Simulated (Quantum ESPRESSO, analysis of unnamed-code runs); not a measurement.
Computed results, one entry a study. Some values are withheld and marked by numbers in brackets.

## BN (F-43m):V_B-H1 (−2), modes by finite differences (Quantum ESPRESSO)

The cell holds 64 atoms: 31 B, 32 N and 1 H. Cell: a = 7.169 Å, b = 7.169 Å, c = 7.169 Å, α = 90.0°, β = 90.0°, γ = 90.0°. It derives from BN. Nearest the centre at fractional (0.500, 0.500, 0.500): H64 at 0.56 Å, N8 at 1.63 Å, N46 at 1.67 Å, N53 at 1.67 Å, N31 at 1.68 Å, B58 at 2.49 Å, B59 at 2.49 Å, B57 at 2.49 Å. The cell carries charge −2.

- method: Quantum ESPRESSO plane-wave DFT, LDA, GBRV 1.5 LDA potentials; relaxation of all atoms of a defect supercell at fixed charge in a uniform background (and 2 further levels or steps)
- program: Quantum ESPRESSO 7.5 and analysis of the unnamed code runs 0.2.0
- settings of one run: cutoff 612.256 eV, 136 bands, valence B: 3.0, H: 1.0, N: 5.0 e, potential kinds B: us, H: us, N: us, LDA form PZ81
- cost: 31 runs, 4.9 min in all on 4 MPI ranks of Arm Neoverse V1, shared host (the runs of this entry)
- notes: The cell carries charge −2 in a uniform background. Limits: harmonic modes at zero temperature, one cell at the zone centre, and LDA’s own bond lengths, which move frequencies by a few per cent; hydrogen in a bridge or a short hydrogen bond is strongly anharmonic, and modes on the outer displaced atoms depend on the cut.
- atoms displaced: 5
- highest modes: [1]
- highest mode lies on: H64, share 0.93

**Question.** What are the withheld values?

[1] highest modes (B31HN32 (V_B-H1)): 2684, 1165, 1160, 958 (2 modes) cm⁻¹. The highest mode lies at 2684 cm⁻¹, with a share of 0.93 on H64.

[Hosts, paths, dates, database ids (printed as entryN), source tags and the programs' standing remarks are cut or masked in the printed files.]
